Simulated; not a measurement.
## BaTiO3 (P4mm): zone-centre modes against carrier density

Aim: how far do free carriers move the optical modes of BaTiO3 (P4mm)?

Main program and level: unnamed code; DFT LDA, scalar-relativistic, plane waves, PAW; PAW set soft_1.

The database entry behind the starting cell differs from later determinations by our own check (c/a about 0.6 % short), so it need not match the best structure at ambient conditions.

## Step 1: Set-up

The structure is tetragonal, space group P4mm (No. 99). The conventional cell has a = 4.000 Å, b = 4.000 Å, c = 4.018 Å, α = 90.00°, β = 90.00°, γ = 90.00°. Nearest to O lie 2 Ti at 1.89 to 2.13 Å and 4 Ba at 2.83 Å. Nearest to O lie 2 Ti at 2.00 Å and 4 Ba at 2.79 to 2.88 Å. Nearest to Ti lie 6 O at 1.89 to 2.13 Å. Nearest to Ba lie 12 O at 2.79 to 2.88 Å. Farther neighbours and most contacts between anions are not listed.

Structure file:

```cif
data_structure
_symmetry_space_group_name_H-M 'P 1'
_symmetry_Int_Tables_number 1
_cell_length_a 3.9998
_cell_length_b 3.9998
_cell_length_c 4.0180
_cell_angle_alpha 90.000
_cell_angle_beta 90.000
_cell_angle_gamma 90.000
_cell_volume 64.28
loop_
_atom_site_label
_atom_site_type_symbol
_atom_site_fract_x
_atom_site_fract_y
_atom_site_fract_z
_atom_site_occupancy
O1 O 0.50000 0.50000 0.01900 1
O2 O 0.50000 0.00000 0.51700 1
O3 O 0.00000 0.50000 0.51700 1
Ti4 Ti 0.50000 0.50000 0.49000 1
Ba5 Ba 0.00000 0.00000 0.00000 1
```

## Step 2: A rough relaxation first

A rough relaxation comes first, because large forces or stress need no tight tolerances yet.

The input, input.yaml:

```yaml
crystal:
  lattice:
    - [3.9998, 0.0, 0.0]
    - [0.0, 3.9998, 0.0]
    - [0.0, 0.0, 4.018]
  atoms:
    - { symbol: O, position: [0.5, 0.5, 0.019] }
    - { symbol: O, position: [0.5, 0.0, 0.517] }
    - { symbol: O, position: [0.0, 0.5, 0.517] }
    - { symbol: Ti, position: [0.5, 0.5, 0.49] }
    - { symbol: Ba, position: [0.0, 0.0, 0.0] }
kpoints:
  mp_grid: { grid: [6, 6, 6] }
hamiltonian:
  xc: lda
  pseudopotentials: { kind: paw, paw: { folder: soft_1 }, xc_functional: pbe }
scf:
  occupations: { method: gaussian, width: 0.1 }
output:
  forces: true
  stress: true
  eigenvalues: true
relax:
  adjacent_minimum: "off"
  f_tol: 0.05
  max_steps: 80
  cell: { stress_tol: 0.5 }
```

The run is started by

```sh
dft run input.yaml --threads 8 --pin off --max-ram 16384MiB --backend cpu --events-out ev --progress --plain --runs-dir out
```

Numbers of over 12 decimals in the logs are rounded to 6 here.

What it wrote:

```text
The last accepted step is kept in <dir> (removed where the run ends without a failure and the disk answers)
Engine: dft, aarch64-unknown-linux-gnu
Pseudopotentials: kind: paw
Pseudopotential: O, paw, valence charge 6, recommended cutoff 420 eV (normal), soft_1/O.paw
Pseudopotential: Ti, paw, valence charge 12, recommended cutoff 420 eV (normal), soft_1/Ti.paw
[...]
cell:  # Å, volume = 61.3637 Å³
    - [3.927374, 0, -1.3691710893729163e-17]
    - [0, 3.927374, 0]
    - [-1.3754011293315613e-17, 0, 3.978390]
  atoms:
    - { symbol: O, position: [0.5, 0.5, 0.022631] }
    - { symbol: O, position: [0.5, 0, 0.515466] }
    - { symbol: O, position: [-2.9930111831145027e-19, 0.5, 0.515466] }
    - { symbol: Ti, position: [0.5, 0.5, 0.488502] }
    - { symbol: Ba, position: [1.822377297619972e-19, 0, 0.000933724] }
[key lines of the parts left out:]
SCF converged after 6 iterations
Free energy (F): -9904.638214 eV
Fermi energy:    11.510120 eV
P = ⅓ Tr σ = -0.1563 GPa (-1.563 kbar)
```

Run time: 21 s. Hardware: 8 threads of Arm Neoverse N1, shared host; peak memory 0.52 GiB; 2.4 min of CPU time.

Relaxation path:

| step | energy less that of the first step (eV) | largest force component (eV/Å) | pressure (GPa) | volume (Å³) |
| --- | --- | --- | --- | --- |
| 1 | 0.0000 | 0.4241 | -8.53 | 64.28 |
| 2 | -0.0952 | 0.0885 | 1.00 | 60.94 |
| 3 | -0.0954 | 0.0800 | -0.05 | 61.30 |
| 4 | -0.0958 | 0.0384 | -0.13 | 61.32 |
| 5 | -0.0960 | 0.0343 | -0.01 | 61.28 |
| 6 | -0.0961 | 0.0371 | 0.06 | 61.27 |
| 7 | -0.0962 | 0.0348 | 0.10 | 61.28 |
| 8 | -0.0962 | 0.0185 | 0.11 | 61.32 |
| 9 | -0.0961 | 0.0075 | 0.04 | 61.36 |
| 10* | -0.0881 | 0.0078 | -0.16 | 61.36 |

Relaxation steps marked * repeat the geometry before them on a plane-wave basis chosen anew for their cell, so energy and pressure can jump there.

Forces are held to the 8 operations that the run works with; a distortion that breaks them can't arise in this run.

| conventional cell, symmetrised | before | after | change |
| --- | --- | --- | --- |
| a (Å) | 4.000 | 3.927 | -1.8 % |
| b (Å) | 4.000 | 3.927 | -1.8 % |
| c (Å) | 4.018 | 3.978 | -1.0 % |
| volume (Å³/atom) | 12.86 | 12.27 | -4.5 % |

The atoms that moved most (Å, as changes of fractional coordinates times the final cell):

| atom | dx | dy | dz | length |
| --- | --- | --- | --- | --- |
| O1 | 0.000 | 0.000 | 0.014 | 0.014 |
| O2 | 0.000 | 0.000 | -0.006 | 0.006 |
| O3 | 0.000 | 0.000 | -0.006 | 0.006 |
| Ti4 | 0.000 | 0.000 | -0.006 | 0.006 |

Final coordinates:

```xyz
5
Lattice="3.9274 0.0000 0.0000 0.0000 3.9274 0.0000 0.0000 0.0000 3.9784" Properties=species:S:1:pos:R:3 pbc="T T T"
O     1.9637    1.9637    0.0900
O     1.9637    0.0000    2.0507
O     0.0000    1.9637    2.0507
Ti    1.9637    1.9637    1.9435
Ba    0.0000    0.0000    0.0037
```

This step gave:

| Quantity | Value |
| --- | --- |
| pressure | -0.1563 GPa |
| gap on the k-mesh | 1.851 eV |
| volume per atom | 12.27 Å³ |

In this step the volume went from 12.86 to 12.27 Å³/atom.

## Step 3: Relaxation

The cell and atoms are relaxed, since residual forces and stress would shift the frequencies.

input.yaml, the sections that differ from step 2:

```yaml
crystal:
  lattice:
    - [3.9273737182, 0.0, 0.0]
    - [0.0, 3.9273737182, 0.0]
    - [0.0, 0.0, 3.9783895761]
  atoms:
    - { symbol: O, position: [0.5, 0.5, 0.0226313553] }
    - { symbol: O, position: [0.5, 0.0, 0.5154664837] }
    - { symbol: O, position: [0.0, 0.5, 0.5154664837] }
    - { symbol: Ti, position: [0.5, 0.5, 0.4885019537] }
    - { symbol: Ba, position: [0.0, 0.0, 0.0009337237] }
kpoints:
  mp_grid: { grid: [8, 8, 8] }
scf:
  occupations: { method: gaussian, width: 0.02 }
relax:
  adjacent_minimum: "off"
  f_tol: 0.005
  max_steps: 80
  cell: { stress_tol: 0.05 }
# hamiltonian, output: as in step 2
```

What it wrote:

```text
[...]
Crystal: 5 atoms, lattice volume = 61.364 Å³
Basis set: ecut = 420 eV, 1213 PW (Γ)
Bands: 25, of which v1, the nominal top of the filled ones, is band 20 counted from 1 (19 counted from 0)
Symmetry: 8 space group operations
[...]
k-points: 75 of 512 (time reversal used)
[...]
--- Relaxed structure (6 steps of the walk, 6 accepted, 1 SCFs on fresh bases) ---
[...]
cell:  # Å, volume = 61.2951 Å³
    - [3.926990, 0.0, 0]
    - [0.0, 3.926990, 0.0]
    - [0, 0.0, 3.974716]
  atoms:
    - { symbol: O, position: [0.5, 0.5, 0.022101] }
    - { symbol: O, position: [0.5, 0.0, 0.515469] }
    - { symbol: O, position: [0, 0.5, 0.515469] }
    - { symbol: Ti, position: [0.5, 0.5, 0.488896] }
    - { symbol: Ba, position: [0, 0.0, 0.001064] }
[key lines of the parts left out:]
SCF converged after 8 iterations
Free energy (F): -9904.638436 eV
Fermi energy:    11.522948 eV
P = ⅓ Tr σ = -0.0096 GPa (-0.096 kbar)
```

Elapsed: 24 s, on 8 threads; peak memory 0.56 GiB; 2.9 min of CPU time.

Little changed from the start: no atom moved by 0.005 Å and no cell edge by 0.1 %.

Numbers from this step:

```
pressure          : -0.009611 GPa
gap on the k-mesh : 1.852 eV
volume per atom   : 12.26 Å³
```

In this step the volume went from 12.27 to 12.26 Å³/atom.

## Step 4: Tight relaxation

Phonons need small forces and stress, so the relaxation is finished with tight tolerances on 8×8×8 k points.

input.yaml, the sections that differ from step 3:

```yaml
crystal:
  lattice:
    - [3.9269900532, 0.0, 0.0]
    - [0.0, 3.9269900532, 0.0]
    - [0.0, 0.0, 3.9747161552]
  atoms:
    - { symbol: O, position: [0.5, 0.5, 0.0221008422] }
    - { symbol: O, position: [0.5, 0.0, 0.5154693571] }
    - { symbol: O, position: [0.0, 0.5, 0.5154693571] }
    - { symbol: Ti, position: [0.5, 0.5, 0.4888964387] }
    - { symbol: Ba, position: [0.0, 0.0, 0.001064005] }
scf:
  occupations: { method: fixed }
relax:
  adjacent_minimum: "off"
  f_tol: 0.001
  max_steps: 60
  cell: { stress_tol: 0.01 }
# kpoints, hamiltonian, output: as in step 3
```

What it wrote:

```text
[...]
Crystal: 5 atoms, lattice volume = 61.295 Å³
Basis set: ecut = 420 eV, 1213 PW (Γ)
Bands: 25, of which v1, the nominal top of the filled ones, is band 20 counted from 1 (19 counted from 0)
Symmetry: 8 space group operations
[...]
k-points: 75 of 512 (time reversal used)
[...]
--- Relaxed structure (2 steps of the walk, 2 accepted, 1 SCFs on fresh bases) ---
[...]
cell:  # Å, volume = 61.2921 Å³
    - [3.926974, 0.0, 0]
    - [0.0, 3.926974, 0.0]
    - [0, 0.0, 3.974551]
  atoms:
    - { symbol: O, position: [0.5, 0.5, 0.022103] }
    - { symbol: O, position: [0.5, 0.0, 0.515455] }
    - { symbol: O, position: [0, 0.5, 0.515455] }
    - { symbol: Ti, position: [0.5, 0.5, 0.488898] }
    - { symbol: Ba, position: [0, 0.0, 0.00108936] }
[key lines of the parts left out:]
SCF converged after 6 iterations
Free energy (F): -9904.638440 eV
Fermi energy:    10.597630 eV
P = ⅓ Tr σ = -0.0000 GPa (-0.000 kbar)
```

It took 11 s on 8 threads; peak memory 0.55 GiB.

Little changed from the start: no atom moved by 0.005 Å and no cell edge by 0.1 %.

This step gave:

```yaml
pressure: -1.84e-5 GPa
```

The largest force component left is 0.56 meV/Å and the pressure is 0.000 GPa, within the tolerances set. The cell now holds 12.26 Å³/atom.

## Step 5: Relaxation of a member: no carriers

The cell of the neutral crystal is kept with no carriers. The bands are sampled on 20×20×20 points with Fermi-Dirac filling of 0.03 eV.

input.yaml, the sections that differ from step 4:

```yaml
crystal:
  lattice:
    - [3.9269744597, 0.0, 0.0]
    - [0.0, 3.9269744597, 0.0]
    - [0.0, 0.0, 3.9745511203]
  atoms:
    - { symbol: O, position: [0.5, 0.5, 0.022102967] }
    - { symbol: O, position: [0.5, 0.0, 0.5154547845] }
    - { symbol: O, position: [0.0, 0.5, 0.5154547845] }
    - { symbol: Ti, position: [0.5, 0.5, 0.4888980997] }
    - { symbol: Ba, position: [0.0, 0.0, 0.0010893645] }
kpoints:
  mp_grid: { grid: [20, 20, 20] }
scf:
  occupations: { method: fermi_dirac, width: 0.03 }
relax:
  adjacent_minimum: "off"
  f_tol: 0.001
  max_steps: 60
# hamiltonian, output: as in step 4
```

What it wrote:

```text
[...]
--- Relaxed structure (2 steps of the walk, 2 accepted, 0 SCFs on fresh bases) ---
  F+E_penalty+E_count = -9904.63838380 eV   max|allowed force component| = 5.991e-4 eV/Å
  atoms:
    - { symbol: O, position: [0.5, 0.5, 0.022103] }
    - { symbol: O, position: [0.5, 0.0, 0.5154547845] }
    - { symbol: O, position: [0.0, 0.5, 0.5154547845] }
    - { symbol: Ti, position: [0.5, 0.5, 0.4888980997] }
    - { symbol: Ba, position: [0.0, 0.0, 0.0010893645] }
[key lines of the parts left out:]
SCF converged after 8 iterations
Free energy (F): -9904.638384 eV
Fermi energy:    11.547920 eV
P = ⅓ Tr σ = -0.0001 GPa (-0.001 kbar)
```

The job ended after 68 s (8 threads; peak memory 1.3 GiB).

No atom moved by 0.005 Å in the relaxation.

The largest force component left is 0.59 meV/Å.

## Step 6: Zone-centre modes of the member: no carriers

The force constants come from the linear response of the density to a displacement.

The zone-centre modes follow for no carriers.

input.yaml: that of step 5 with these lines changed.

```diff
@@ -19,8 +19,4 @@
 output:
-  forces: true
-  stress: true
   eigenvalues: true
-relax:
-  adjacent_minimum: "off"
-  f_tol: 0.001
-  max_steps: 60
+phonons:
+  method: dfpt
```

What it wrote:

```text
zone centre: on kpoints.mp_grid the ground state, and the responses unless they are solved on pairs of k-points, stand on 1331 of the mesh's 8000 k-points, reduced under 4 symmetry operations, with k and −k counted as one. Each operation leaves every solved displacement unchanged or reverses it
[...]
Crystal: 5 atoms, lattice volume = 61.292 Å³
Basis set: ecut = 420 eV, 1213 PW (Γ), exchange–correlation on 54×54×54 points (8 copies of the dense FFT grid, shifted against one another)
Bands: 25, of which v1, the nominal top of the filled ones, is band 20 counted from 1 (19 counted from 0)
Symmetry: 8 space group operations
k-points: 1331 of 8000 (irreducible under 4 space group operations, time reversal used)
[...]
SCF iter   1: F=—  HF=-9905.107472 eV  |F-HF|=—  |Δ(HF+E_count)|=         —  Δρ=5.42e-2  dr2=1.88e0  ethr=3.10e-3  ⟨swp⟩=8.2  Hψ=173235  notcnv=0
[...]
SCF iter  11: F=-9904.638385 eV  HF=-9904.638385 eV  |F-HF|=1.82e-12  |Δ(HF+E_count)|=    0.00e0  Δρ=2.51e-8  dr2=6.58e-13  ethr=1.00e-12  ⟨swp⟩=11.9  Hψ=165400  notcnv=0
SCF 1 converged in 11 iterations: F = -9904.638385 eV  dr2 = 6.58e-13
[...]
DFPT response loops at Γ: preconditioner auto → none (the input reference at scf.mixing.eps_inf says where Resta's filter doesn't serve); β = 0.50; Broyden in place of MSR1
SCF converged after 11 iterations
Free energy (F): -9904.638385 eV
[...]
Internal energy: -9904.638385 eV  (E = F + TS)
E sigma→0 (E₀):  -9904.638385 eV
Fermi energy:    11.547920 eV
[...]
--- Band table (eV; the first three rows and the last of 1331) ---
  k-point 0: bands = [... 16 lower, 9.3142, 10.3416, 10.3590, 10.3590, 12.4498, 12.6975, 12.6975, 15.0354, ... 1 higher]
  k-point 1: bands = [... 16 lower, 9.2902, 10.2762, 10.3473, 10.3473, 12.4531, 12.7460, 12.7460, 15.0357, ... 1 higher]
  k-point 2: bands = [... 16 lower, 9.2221, 10.0994, 10.3130, 10.3130, 12.4628, 12.8829, 12.8829, 15.0364, ... 1 higher]
  k-point 1330: bands = [... 16 lower, 8.2385, 10.4699, 10.4699, 10.5976, 15.0825, 15.0825, 15.1103, 17.4224, ... 1 higher]
--- Phonons (Γ-DFPT): 9 representative perturbations + reference, on 1331 of 8000 k-points (Σ response iterations 30) ---
  k mesh reduced under 4 symmetry operations, with k and −k counted as one. Each operation leaves every solved displacement unchanged or reverses it
  ASR residual: 3.598e-5 → 0.000e0 eV/Å²; symmetrization residual: 3.285e-6 eV/Å²
  ASR residual per site (eV/Å²): 1.44e-5 9.72e-6 9.72e-6 3.60e-5 7.22e-6
  Γ frequencies (cm⁻¹): -94.54 -94.54 0.00 0.00 0.00 174.15 179.08 179.08 261.24 288.37 288.37 288.53 481.00 481.00 508.52
  non-analytic LO–TO correction: not included (Born effective charges unavailable; polar crystals: no LO–TO splitting at Γ)
```

The job ended after 9.7 min (8 threads; peak memory 6.5 GiB).

The column dr2 measures how far the density is from self-consistency, as an energy; F and HF (Harris–Foulkes) agree once it is small.

This step gave:

```yaml
sum_rule_residual_before_enforcement: 3.60e-5 eV/Å²
point_group: 4mm
highest_optical_mode_at_the_zone_centre_no_lo_to_term: 508.5 cm⁻¹
lowest_optical_zone_centre_mode: -94.54 cm⁻¹
```

Without the LO-TO term. Patterns of degenerate modes are one choice out of their space. Modes at Γ, with each element's share of the kinetic energy (negative means imaginary):

| mode | frequency (cm⁻¹) | symmetry | O % | Ti % | Ba % |
| --- | --- | --- | --- | --- | --- |
| 1 | -94.5 | E | 55 | 45 | 0 |
| 2 | -94.5 | E | 55 | 45 | 0 |
| 3 | 0.0 | acoustic | 21 | 21 | 59 |
| 4 | 0.0 | acoustic | 21 | 21 | 59 |
| 5 | 0.0 | acoustic | 21 | 21 | 59 |
| 6 | 174.2 | A1 | 41 | 18 | 40 |
| 7 | 179.1 | E | 26 | 33 | 41 |
| 8 | 179.1 | E | 26 | 33 | 41 |
| 9 | 261.2 | A1 | 38 | 61 | 1 |
| 10 | 288.4 | E | 100 | 0 | 0 |
| 11 | 288.4 | E | 100 | 0 | 0 |
| 12 | 288.5 | B1 | 100 | 0 | 0 |
| 13 | 481.0 | E | 99 | 1 | 0 |
| 14 | 481.0 | E | 99 | 1 | 0 |
| 15 | 508.5 | A1 | 100 | 0 | 0 |

Displacements in mode 2 (-94.5 cm⁻¹), the largest set to 1:
```
O1   0.02 -0.60  0.00
O2   0.03 -1.00  0.00
O3   0.04 -0.71  0.00
Ti4 -0.03  0.72  0.00
Ba5  0.00  0.02  0.00
```

Displacements in mode 14 (481.0 cm⁻¹), the largest set to 1:
```
O1   0.00 -0.59  0.00
O2   0.00  1.00  0.00
O3   0.00 -0.63  0.00
Ti4  0.00  0.09  0.00
Ba5  0.00 -0.01  0.00
```

Without the LO-TO term the lowest optical mode is imaginary, 94.5i cm⁻¹, so the energy falls along it, and the highest lies at 508.5 cm⁻¹.

## Step 7: A member of the series: 15 × 10²⁰ electrons per cm³

The cell of the neutral crystal is kept with 15 × 10²⁰ electrons per cm³, balanced by a uniform background. The bands are sampled on 20×20×20 points with Fermi-Dirac filling of 0.03 eV.

input.yaml: that of step 6 with these lines changed.

```diff
@@ -11,2 +11,3 @@
     - { symbol: Ba, position: [0.0, 0.0, 0.0010893645] }
+total_charge: -0.091938
 kpoints:
@@ -19,4 +20,8 @@
 output:
+  forces: true
+  stress: true
   eigenvalues: true
-phonons:
-  method: dfpt
+relax:
+  adjacent_minimum: "off"
+  f_tol: 0.001
+  max_steps: 60
```

What it wrote:

```text
[...]
Crystal: 5 atoms, lattice volume = 61.292 Å³
Basis set: ecut = 420 eV, 1213 PW (Γ)
Bands: 26, of which v1, the nominal top of the filled ones, is band 20 counted from 1 (19 counted from 0)
Symmetry: 8 space group operations
[...]
k-points: 726 of 8000 (time reversal used)
[...]
--- Relaxed structure (7 steps of the walk, 7 accepted, 0 SCFs on fresh bases) ---
  F+E_penalty+E_count = -9903.47486384 eV   max|allowed force component| = 6.141e-4 eV/Å
  atoms:
    - { symbol: O, position: [0.5, 0.5, 0.012103] }
    - { symbol: O, position: [0.5, 0.0, 0.510110] }
    - { symbol: O, position: [0, 0.5, 0.510110] }
    - { symbol: Ti, position: [0.5, 0.5, 0.503778] }
    - { symbol: Ba, position: [0, 0.0, 0.00689865] }
[key lines of the parts left out:]
SCF converged after 6 iterations
Free energy (F): -9903.474864 eV
Fermi energy:    12.689803 eV
P = ⅓ Tr σ = -2.3851 GPa (-23.851 kbar)
```

Elapsed: 3.3 min, on 8 threads; peak memory 1.4 GiB.

The steps of the relaxation:

| step | energy less that of the first step (eV) | largest force component (eV/Å) |
| --- | --- | --- |
| 1 | 0.0000 | 0.1955 |
| 2 | -0.0006 | 0.1726 |
| 3 | -0.0045 | 0.1156 |
| 4 | -0.0060 | 0.0060 |
| 5 | -0.0060 | 0.0060 |
| 6 | -0.0060 | 0.0006 |
| 7 | -0.0060 | 0.0006 |

Forces are held to the 8 operations that the run works with; a distortion that breaks them can't arise in this run.

The atoms that moved most (Å):

| atom | dx | dy | dz | length |
| --- | --- | --- | --- | --- |
| Ti4 | 0.000 | 0.000 | 0.059 | 0.059 |
| O1 | 0.000 | 0.000 | -0.040 | 0.040 |
| Ba5 | 0.000 | 0.000 | 0.023 | 0.023 |
| O2 | 0.000 | 0.000 | -0.021 | 0.021 |
| O3 | 0.000 | 0.000 | -0.021 | 0.021 |

The relaxed structure:

```cif
data_structure
_symmetry_space_group_name_H-M 'P 1'
_symmetry_Int_Tables_number 1
_cell_length_a 3.9270
_cell_length_b 3.9270
_cell_length_c 3.9746
_cell_angle_alpha 90.000
_cell_angle_beta 90.000
_cell_angle_gamma 90.000
_cell_volume 61.29
loop_
_atom_site_label
_atom_site_type_symbol
_atom_site_fract_x
_atom_site_fract_y
_atom_site_fract_z
_atom_site_occupancy
O1 O 0.50000 0.50000 0.01210 1
O2 O 0.50000 0.00000 0.51011 1
O3 O 0.00000 0.50000 0.51011 1
Ti4 Ti 0.50000 0.50000 0.50378 1
Ba5 Ba 0.00000 0.00000 0.00690 1
```

The largest force component left is 0.62 meV/Å.

[end of part 1 of 2]

[Logs are printed without paths, hosts, clocks, repeated set-up lines and the standing remarks that a program may print on its own settings, such as how far it seeks lower states.]

[Hosts, paths, dates, database ids (printed as entryN), source tags and the programs' standing remarks are cut or masked in the printed files.]
